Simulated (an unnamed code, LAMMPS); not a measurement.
# Amorphous Ge (61 atoms): cost and accuracy of settings, part 2 of 3

Aim: see how far forces, energy, pressure and gap of amorphous Ge (61 atoms) move when the settings change, and what each change costs. A setting counts as converged where the r.m.s. difference of forces stays under 1 % of the r.m.s. force.

unnamed code; Kohn-Sham DFT, PBE, PAW (set soft_2), plane waves.

The cell: 61 Ge. The quench rate of 5 K/ps is many orders above laboratory rates. The network of bonds at the start is that of the classical potential that made the cell. The Brillouin zone is sampled at Γ only, in a cell whose shortest periodic width is 11 Å.

So far. Step 4 (Functional r2SCAN (500 eV)): Forces differ from the reference by 96 meV/Å r.m.s., 36 % of their size; the pressure by -2.7 GPa and the gap by +0.060 eV. It took 75 s and 12 cycles; the reference's time can't be set against it, since the two runs asked for unlike analyses.

## Step 5: Functional revPBE

This functional strengthens the gradient correction of exchange, which tends to weaken binding against PBE.

This step: Kohn-Sham DFT, revPBE, PAW (set soft_2), plane waves (unnamed code).

Input file input.yaml:

```yaml
crystal:
  lattice:
    - [11.0988, 0.0, 0.0]
    - [0.0, 11.0988, 0.0]
    - [0.0, 0.0, 11.0988]
  atoms:
    [... the 61 atom lines of step 3 ...]
kpoints:
  mp_grid: { grid: [1, 1, 1] }
hamiltonian:
  xc: revpbe
scf:
  occupations: { method: gaussian, width: 0.025 }
output:
  forces: true
  stress: true
  populations: true
  dos:
    method: { smearing: { sigma: 0.15 } }
    de: 0.1
    projected: { site_lists: { Ge: [Ge] } }
  eigenvalues: true
```

The run is started by

```console
$ dft run input.yaml --threads 4 --pin off --max-ram 8192MiB --backend cpu --events-out ev --progress --plain --runs-dir out
```

Numbers of over 12 decimals in the logs are rounded to 6 here.

What it wrote:

```text
[...]
Crystal: 61 atoms, lattice volume = 1367.187 Å³
Basis set: ecut = 420 eV, 26745 PW (Γ), exchange–correlation on 150×150×150 points (8 copies of the dense FFT grid, shifted against one another)
Bands: 513, of which v1, the nominal top of the filled ones, is band 427 counted from 1 (426 counted from 0)
Symmetry: 1 space group operations
[...]
k-points: 1
[...]
SCF iter   1: F=—  HF=-262226.180982 eV  |F-HF|=—  |Δ(HF+E_count)|=         —  Δρ=4.64e-3  dr2=6.72e-1  ethr=1.77e-3  ⟨swp⟩=6.0  Hψ=1675  notcnv=0  defer=57
[...]
SCF iter  12: F=—  HF=-262226.034689 eV  |F-HF|=—  |Δ(HF+E_count)|=   1.05e-6  Δρ=2.31e-6  dr2=3.86e-7  ethr=5.30e-11  ⟨swp⟩=3.0  Hψ=858  notcnv=0  defer=79
SCF iter  13: F=-262226.034689 eV  HF=-262226.034689 eV  |F-HF|=2.04e-9  |Δ(HF+E_count)|=   2.08e-7  Δρ=1.06e-6  dr2=5.91e-8  ethr=1.17e-11  ⟨swp⟩=8.0  Hψ=2261  notcnv=0
SCF 1 converged in 13 iterations: F = -262226.034689 eV  dr2 = 5.91e-8
[...]
SCF converged after 13 iterations
Free energy (F): -262226.034689 eV
[...]
Internal energy: -262226.034683 eV  (E = F + TS)
E sigma→0 (E₀):  -262226.034686 eV
Entropy (-TS):   -0.000006 eV (-0.000 meV/atom)
Fermi energy:    8.507409 eV
[...]
Σ components = -262226.034689   (vs F -262226.034689, Δ=0.00e0)
--- Forces (eV/Å), atoms counted from 1 ---
  atom   1  Ge    -0.01936042    -0.24612346     0.05245713
  atom   2  Ge     0.40684645     0.22482296    -0.17253457
  atom   3  Ge    -0.19021887    -0.50146795    -0.34430634
  atom   4  Ge    -0.24473316    -0.07340225    -0.24764470
[...]
atom  61  Ge    -0.09764886    -0.26134163     0.22016599
  max |Σ_I F_I| component: 2.72e-5 eV/Å
--- Stress (GPa, compression-positive) ---
        7.132356       0.136242       0.472975
        0.136242       5.287489      -1.473054
        0.472975      -1.473054       6.881524
  P = ⅓ Tr σ = 6.4338 GPa (64.338 kbar)
--- Band table (eV) ---
[...]
--- Löwdin populations: 61 sites ---
  site symbol       q [e]
     0     Ge     13.9814
     1     Ge     13.9904
     2     Ge     13.9991
[...]
60     Ge     13.9354
  spilling = 0.001699 (of n_electrons = 854.000000)
```

Elapsed: 33 s, on 4 threads of Arm Neoverse V1, shared host; peak memory 2.1 GiB.

Forces differ from the reference by 11 meV/Å r.m.s., 4.1 % of their size; the pressure by +1.3 GPa and the gap by +0.012 eV.

## Step 6: Cutoff 500 eV

The basis is enlarged, to see how much basis error the reference still holds. It goes from 420 to 500 eV.

This step: Kohn-Sham DFT, PBE, PAW (set soft_2), plane waves (unnamed code).

Changes to input.yaml since step 5:

```diff
@@ -10,3 +10,3 @@
 hamiltonian:
-  xc: revpbe
+  xc: pbe
 scf:
@@ -16,3 +16,3 @@
   stress: true
-  populations: true
+  populations: intrinsic
   dos:
@@ -22 +22,3 @@
   eigenvalues: true
+basis:
+  ecutwfc: "500 eV"
```

What it wrote:

```text
[...]
Crystal: 61 atoms, lattice volume = 1367.187 Å³
Basis set: ecut = 500 eV, 34697 PW (Γ), exchange–correlation on 162×162×162 points (8 copies of the dense FFT grid, shifted against one another)
Bands: 513, of which v1, the nominal top of the filled ones, is band 427 counted from 1 (426 counted from 0)
Symmetry: 1 space group operations
[...]
k-points: 1
[...]
SCF iter   1: F=—  HF=-261978.073011 eV  |F-HF|=—  |Δ(HF+E_count)|=         —  Δρ=4.23e-3  dr2=6.54e-1  ethr=1.77e-3  ⟨swp⟩=6.0  Hψ=1824  notcnv=0
[...]
SCF iter  12: F=—  HF=-261977.911464 eV  |F-HF|=—  |Δ(HF+E_count)|=   2.64e-7  Δρ=1.62e-6  dr2=1.40e-7  ethr=1.17e-11  ⟨swp⟩=9.0  Hψ=2038  notcnv=0
SCF iter  13: F=-261977.911464 eV  HF=-261977.911464 eV  |F-HF|=5.47e-9  |Δ(HF+E_count)|=   6.98e-8  Δρ=8.34e-7  dr2=3.23e-8  ethr=1.17e-11  ⟨swp⟩=3.0  Hψ=1066  notcnv=0
SCF 1 converged in 13 iterations: F = -261977.911464 eV  dr2 = 3.23e-8
[...]
SCF converged after 13 iterations
Free energy (F): -261977.911464 eV
[...]
Internal energy: -261977.911441 eV  (E = F + TS)
E sigma→0 (E₀):  -261977.911452 eV
Entropy (-TS):   -0.000023 eV (-0.000 meV/atom)
Fermi energy:    8.402436 eV
[...]
Σ components = -261977.911464   (vs F -261977.911464, Δ=0.00e0)
--- Forces (eV/Å), atoms counted from 1 ---
  atom   1  Ge    -0.02602101    -0.24463742     0.05898396
  atom   2  Ge     0.40238107     0.21457140    -0.17183931
  atom   3  Ge    -0.18990903    -0.48448747    -0.32477425
  atom   4  Ge    -0.22789892    -0.08360866    -0.25088057
[...]
atom  61  Ge    -0.10188802    -0.26896861     0.21047011
  max |Σ_I F_I| component: 1.79e-5 eV/Å
--- Stress (GPa, compression-positive) ---
        5.848994       0.122013       0.461998
        0.122013       4.021950      -1.459144
        0.461998      -1.459144       5.621091
  P = ⅓ Tr σ = 5.1640 GPa (51.640 kbar)
--- Band table (eV) ---
[...]
--- intrinsic populations: 61 sites ---
  site symbol       q [e]
     0     Ge     14.0040
     1     Ge     14.0140
     2     Ge     14.0216
[...]
60     Ge     13.9584
  spilling = 0.000000 (of n_electrons = 854.000000)
```

The job ended after 41 s (4 threads; peak memory 2.6 GiB).

Forces differ from the reference by 0.049 meV/Å r.m.s., 0.018 % of their size, well within a tolerance of 1 %; the energy by -0.96 meV/atom.

## Step 7: Dispersion D3(BJ)+ATM

Semilocal functionals miss long-range dispersion, so a term for it is added. Such a term doesn't depend on the density, so the levels stay.

This step: Kohn-Sham DFT, PBE+D3(BJ) with three-body term, PAW (set soft_2), plane waves (unnamed code).

Changes to input.yaml since step 6:

```diff
@@ -11,2 +11,3 @@
   xc: pbe
+  dispersion: d3bjatm
 scf:
@@ -16,3 +17,3 @@
   stress: true
-  populations: intrinsic
+  populations: true
   dos:
@@ -22,3 +23 @@
   eigenvalues: true
-basis:
-  ecutwfc: "500 eV"
```

What it wrote:

```text
[...]
Crystal: 61 atoms, lattice volume = 1367.187 Å³
Basis set: ecut = 420 eV, 26745 PW (Γ), exchange–correlation on 150×150×150 points (8 copies of the dense FFT grid, shifted against one another)
Bands: 513, of which v1, the nominal top of the filled ones, is band 427 counted from 1 (426 counted from 0)
Symmetry: 1 space group operations
[...]
k-points: 1
[...]
SCF iter   1: F=—  HF=-261995.384861 eV  |F-HF|=—  |Δ(HF+E_count)|=         —  Δρ=4.23e-3  dr2=6.54e-1  ethr=1.77e-3  ⟨swp⟩=6.0  Hψ=1675  notcnv=0  defer=58
[...]
SCF iter  12: F=—  HF=-261995.221097 eV  |F-HF|=—  |Δ(HF+E_count)|=   2.59e-7  Δρ=1.64e-6  dr2=1.40e-7  ethr=1.17e-11  ⟨swp⟩=10.0  Hψ=2152  notcnv=0
SCF iter  13: F=-261995.221097 eV  HF=-261995.221097 eV  |F-HF|=6.11e-9  |Δ(HF+E_count)|=   6.78e-8  Δρ=8.33e-7  dr2=3.27e-8  ethr=1.17e-11  ⟨swp⟩=3.0  Hψ=1066  notcnv=0
SCF 1 converged in 13 iterations: F = -261995.221097 eV  dr2 = 3.27e-8
[...]
SCF converged after 13 iterations
Free energy (F): -261995.221097 eV
[...]
Internal energy: -261995.221074 eV  (E = F + TS)
E sigma→0 (E₀):  -261995.221085 eV
Entropy (-TS):   -0.000023 eV (-0.000 meV/atom)
Fermi energy:    8.402707 eV
[...]
Σ components = -261995.221097   (vs F -261995.221097, Δ=0.00e0)
--- Forces (eV/Å), atoms counted from 1 ---
  atom   1  Ge    -0.02934605    -0.23255992     0.07047573
  atom   2  Ge     0.39948742     0.22091023    -0.15953372
  atom   3  Ge    -0.18685476    -0.46941055    -0.30379828
  atom   4  Ge    -0.23398101    -0.09179024    -0.26597586
[...]
atom  61  Ge    -0.09473369    -0.26304711     0.21442459
  max |Σ_I F_I| component: 1.58e-5 eV/Å
--- Stress (GPa, compression-positive) ---
        3.863348       0.115440       0.459093
        0.115440       2.033330      -1.469809
        0.459093      -1.469809       3.644235
  P = ⅓ Tr σ = 3.1803 GPa (31.803 kbar)
--- Band table (eV) ---
[...]
--- Löwdin populations: 61 sites ---
  site symbol       q [e]
     0     Ge     13.9816
     1     Ge     13.9926
     2     Ge     14.0003
[...]
60     Ge     13.9363
  spilling = 0.001660 (of n_electrons = 854.000000)
```

The job ended after 32 s (4 threads; peak memory 2.1 GiB).

Forces differ from the reference by 8.7 meV/Å r.m.s., 3.3 % of their size; the pressure by -2.0 GPa.

## Step 8: Own harder PAW set (820 eV)

The potentials are swapped, which tests an error that a higher cutoff doesn't remove. Both sets freeze the same number of core electrons. Besides, the cutoff goes from 420 to 820 eV.

This step: Kohn-Sham DFT, PBE, PAW (dft set), plane waves (unnamed code).

input.yaml, the sections that differ from step 7:

```yaml
hamiltonian:
  xc: pbe
  pseudopotentials: { kind: paw, source: dft }
output:
  forces: true
  stress: true
  populations: intrinsic
  dos:
    method: { smearing: { sigma: 0.1 } }
    de: 0.1
    projected: { site_lists: { Ge: [Ge] } }
  eigenvalues: true
# crystal, kpoints, scf: as in step 7
```

What it wrote:

```text
[...]
Crystal: 61 atoms, lattice volume = 1367.187 Å³
Basis set: ecut = 820 eV, 72743 PW (Γ), exchange–correlation on 216×216×216 points (8 copies of the dense FFT grid, shifted against one another)
Bands: 513, of which v1, the nominal top of the filled ones, is band 427 counted from 1 (426 counted from 0)
Symmetry: 1 space group operations
[...]
k-points: 1
[...]
SCF iter   1: F=—  HF=-262238.241424 eV  |F-HF|=—  |Δ(HF+E_count)|=         —  Δρ=3.11e-2  dr2=1.50e1  ethr=3.10e-3  ⟨swp⟩=7.0  Hψ=2062  notcnv=0  defer=17
[...]
SCF iter  14: F=—  HF=-262235.136399 eV  |F-HF|=—  |Δ(HF+E_count)|=   8.81e-7  Δρ=2.60e-6  dr2=3.23e-7  ethr=1.70e-10  ⟨swp⟩=3.0  Hψ=893  notcnv=0  defer=79
SCF iter  15: F=-262235.136399 eV  HF=-262235.136399 eV  |F-HF|=2.82e-8  |Δ(HF+E_count)|=   2.45e-7  Δρ=1.39e-6  dr2=7.52e-8  ethr=1.17e-11  ⟨swp⟩=14.0  Hψ=3403  notcnv=0
SCF 1 converged in 15 iterations: F = -262235.136399 eV  dr2 = 7.52e-8
[...]
SCF converged after 15 iterations
Free energy (F): -262235.136399 eV
[...]
Internal energy: -262235.136377 eV  (E = F + TS)
E sigma→0 (E₀):  -262235.136388 eV
Entropy (-TS):   -0.000022 eV (-0.000 meV/atom)
Fermi energy:    9.782105 eV
[...]
Σ components = -262235.136399   (vs F -262235.136399, Δ=0.00e0)
--- Forces (eV/Å), atoms counted from 1 ---
  atom   1  Ge    -0.02591093    -0.24337133     0.05973830
  atom   2  Ge     0.40179638     0.21352925    -0.17080889
  atom   3  Ge    -0.19180918    -0.48600585    -0.32515945
  atom   4  Ge    -0.22725257    -0.08459837    -0.25147662
[...]
atom  61  Ge    -0.10214608    -0.26738916     0.20974576
  max |Σ_I F_I| component: 3.24e-5 eV/Å
--- Stress (GPa, compression-positive) ---
        5.860701       0.123779       0.463757
        0.123779       4.032623      -1.460139
        0.463757      -1.460139       5.632058
  P = ⅓ Tr σ = 5.1751 GPa (51.751 kbar)
--- Band table (eV) ---
[...]
--- intrinsic populations: 61 sites ---
  site symbol       q [e]
     0     Ge     14.0037
     1     Ge     14.0132
     2     Ge     14.0222
[...]
60     Ge     13.9584
  spilling = 0.000000 (of n_electrons = 854.000000)
```

Elapsed: 95 s, on 4 threads; peak memory 4.8 GiB.

Keys that differ from the reference: hamiltonian.pseudopotentials.kind = "paw" and hamiltonian.pseudopotentials.source = "dft".

Forces differ from the reference by 1.2 meV/Å r.m.s., 0.44 % of their size. It took 95 s and 15 cycles; the reference's time can't be set against it, since the two runs asked for unlike analyses.

## Step 9: Cutoff 200 eV

The basis is cut, and this run measures the price in accuracy. It goes from 420 to 200 eV.

This step: Kohn-Sham DFT, PBE, PAW (set soft_2), plane waves (unnamed code).

input.yaml, the sections that differ from step 8:

```yaml
hamiltonian:
  xc: pbe
output:
  forces: true
  stress: true
  populations: true
  dos:
    method: { smearing: { sigma: 0.15 } }
    de: 0.1
    projected: { site_lists: { Ge: [Ge] } }
  eigenvalues: true
basis:
  ecutwfc: "200 eV"
# crystal, kpoints, scf: as in step 8
```

What it wrote:

```text
Warning: basis.ecutwfc = 200 eV is below the records' recommended 420 eV, and the density's cutoff is lower with it unless basis.ecutrho_ratio is high enough to keep the records' density cutoff: compare with a run at a higher cutoff
[...]
Crystal: 61 atoms, lattice volume = 1367.187 Å³
Basis set: ecut = 200 eV, 8733 PW (Γ), exchange–correlation on 108×108×108 points (8 copies of the dense FFT grid, shifted against one another)
Bands: 513, of which v1, the nominal top of the filled ones, is band 427 counted from 1 (426 counted from 0)
Symmetry: 1 space group operations
[...]
k-points: 1
[...]
SCF iter   1: F=—  HF=-261551.796740 eV  |F-HF|=—  |Δ(HF+E_count)|=         —  Δρ=5.03e-2  dr2=1.44e1  ethr=1.77e-3  ⟨swp⟩=5.0  Hψ=1474  notcnv=0  defer=41
[...]
SCF iter  15: F=-261442.230038 eV  HF=-261442.230038 eV  |F-HF|=2.16e-8  |Δ(HF+E_count)|=   1.20e-7  Δρ=9.98e-7  dr2=6.81e-8  ethr=1.17e-11  ⟨swp⟩=3.0  Hψ=990  notcnv=0
SCF 1 converged in 15 iterations: F = -261442.230038 eV  dr2 = 6.81e-8
[...]
SCF converged after 15 iterations
Free energy (F): -261442.230038 eV
[...]
Internal energy: -261442.230007 eV  (E = F + TS)
E sigma→0 (E₀):  -261442.230022 eV
Entropy (-TS):   -0.000030 eV (-0.000 meV/atom)
Fermi energy:    8.174206 eV
[...]
--- Forces (eV/Å), atoms counted from 1 ---
  atom   1  Ge     0.02670038    -0.19323530     0.20979104
  atom   2  Ge     0.21700191     0.04948677    -0.16106950
  atom   3  Ge    -0.48288176    -0.49283804    -0.14068841
  atom   4  Ge     0.06880451    -0.46034672    -0.62441519
  atom   5  Ge    -0.37844290    -0.04583262     0.44300975
  atom   6  Ge     0.12571372    -0.03036206     0.25530749
  atom   7  Ge    -0.23032544    -0.04648530    -0.08924044
  atom   8  Ge    -0.00467924     0.14857471     0.22780106
  atom   9  Ge    -0.27279237     0.37560564     0.44621276
  atom  10  Ge    -0.01368102     0.10829865    -0.32971687
  atom  11  Ge     0.13698838    -0.76796597     0.04962723
  atom  12  Ge     0.19416805     0.22002616     0.00740184
  atom  13  Ge    -0.13434242    -0.09655127    -0.45937476
  atom  14  Ge    -0.23272251    -0.34804249     0.21757980
[...]
atom  60  Ge     0.73126240     0.13477824    -0.31597231
  atom  61  Ge    -0.18699096    -0.03578098     0.16675267
  max |Σ_I F_I| component: 7.71e-5 eV/Å
--- Stress (GPa, compression-positive) ---
        3.924720       0.069064       0.201169
        0.069064       2.357974      -1.255362
        0.201169      -1.255362       4.018294
  P = ⅓ Tr σ = 3.4337 GPa (34.337 kbar)
--- Band table (eV) ---
[...]
--- Löwdin populations: 61 sites ---
  site symbol       q [e]
     0     Ge     13.9471
     1     Ge     13.9626
     2     Ge     13.9685
[...]
60     Ge     13.9006
  spilling = 0.004225 (of n_electrons = 854.000000)
```

Elapsed: 17 s, on 4 threads; peak memory 1.1 GiB; 63 s of CPU time.

The program notes that the cutoff lies under the one recommended for these potentials.

Forces differ from the reference by 170 meV/Å r.m.s., 64 % of their size, far over a tolerance of 1 %; the energy by +8781 meV/atom and the pressure by -1.7 GPa. The setting is coarser than the default on purpose.

## Step 10: What each setting buys

Each row is set against the plane-wave reference (Kohn-Sham DFT, PBE, PAW (set soft_2), plane waves; r.m.s. force component 0.266 eV/Å). Energies are set beside the reference only for runs with its functional, potentials and electron count. The program adds a Pulay correction for the finite basis to its stress, so pressure follows the cutoff otherwise than in a code without one. Times are for 4 threads of Arm Neoverse V1, shared host. The reference's time includes ELF and grids, which some other runs skip.

```
                        run  Δ force, r.m.s. (meV/Å)  share of r.m.s. force (%)  Δ energy (meV/atom)  Δ pressure (GPa)  Δ gap (eV)  cycles  time  host memory (GiB)
                  reference                        -                          -                    -                 -           -      13  37 s                2.1
 functional r2SCAN (500 eV)                     95.8                       36.0                    -             -2.75      0.0602      12  75 s                4.0
          functional revPBE                     11.0                       4.15                    -              1.27      0.0119      13  33 s                2.1
              cutoff 500 eV                    0.049                     0.0185               -0.959           -1.0e-4           0      13  41 s                2.6
      dispersion D3(BJ)+ATM                     8.73                       3.29                    -             -1.98           0      13  32 s                2.1
own harder PAW set (820 eV)                     1.17                      0.440                    -             0.011      4.0e-4      15  95 s                4.8
              cutoff 200 eV                      170                       63.9                 8781             -1.73     -0.0027      15  17 s                1.1
```

[end of part 2 of 3]

[Logs are printed without paths, hosts, clocks, repeated set-up lines and the standing remarks that a program may print on its own settings, such as how far it seeks lower states.]

[Hosts, paths, dates, database ids (printed as entryN), source tags and the programs' standing remarks are cut or masked in the printed files.]
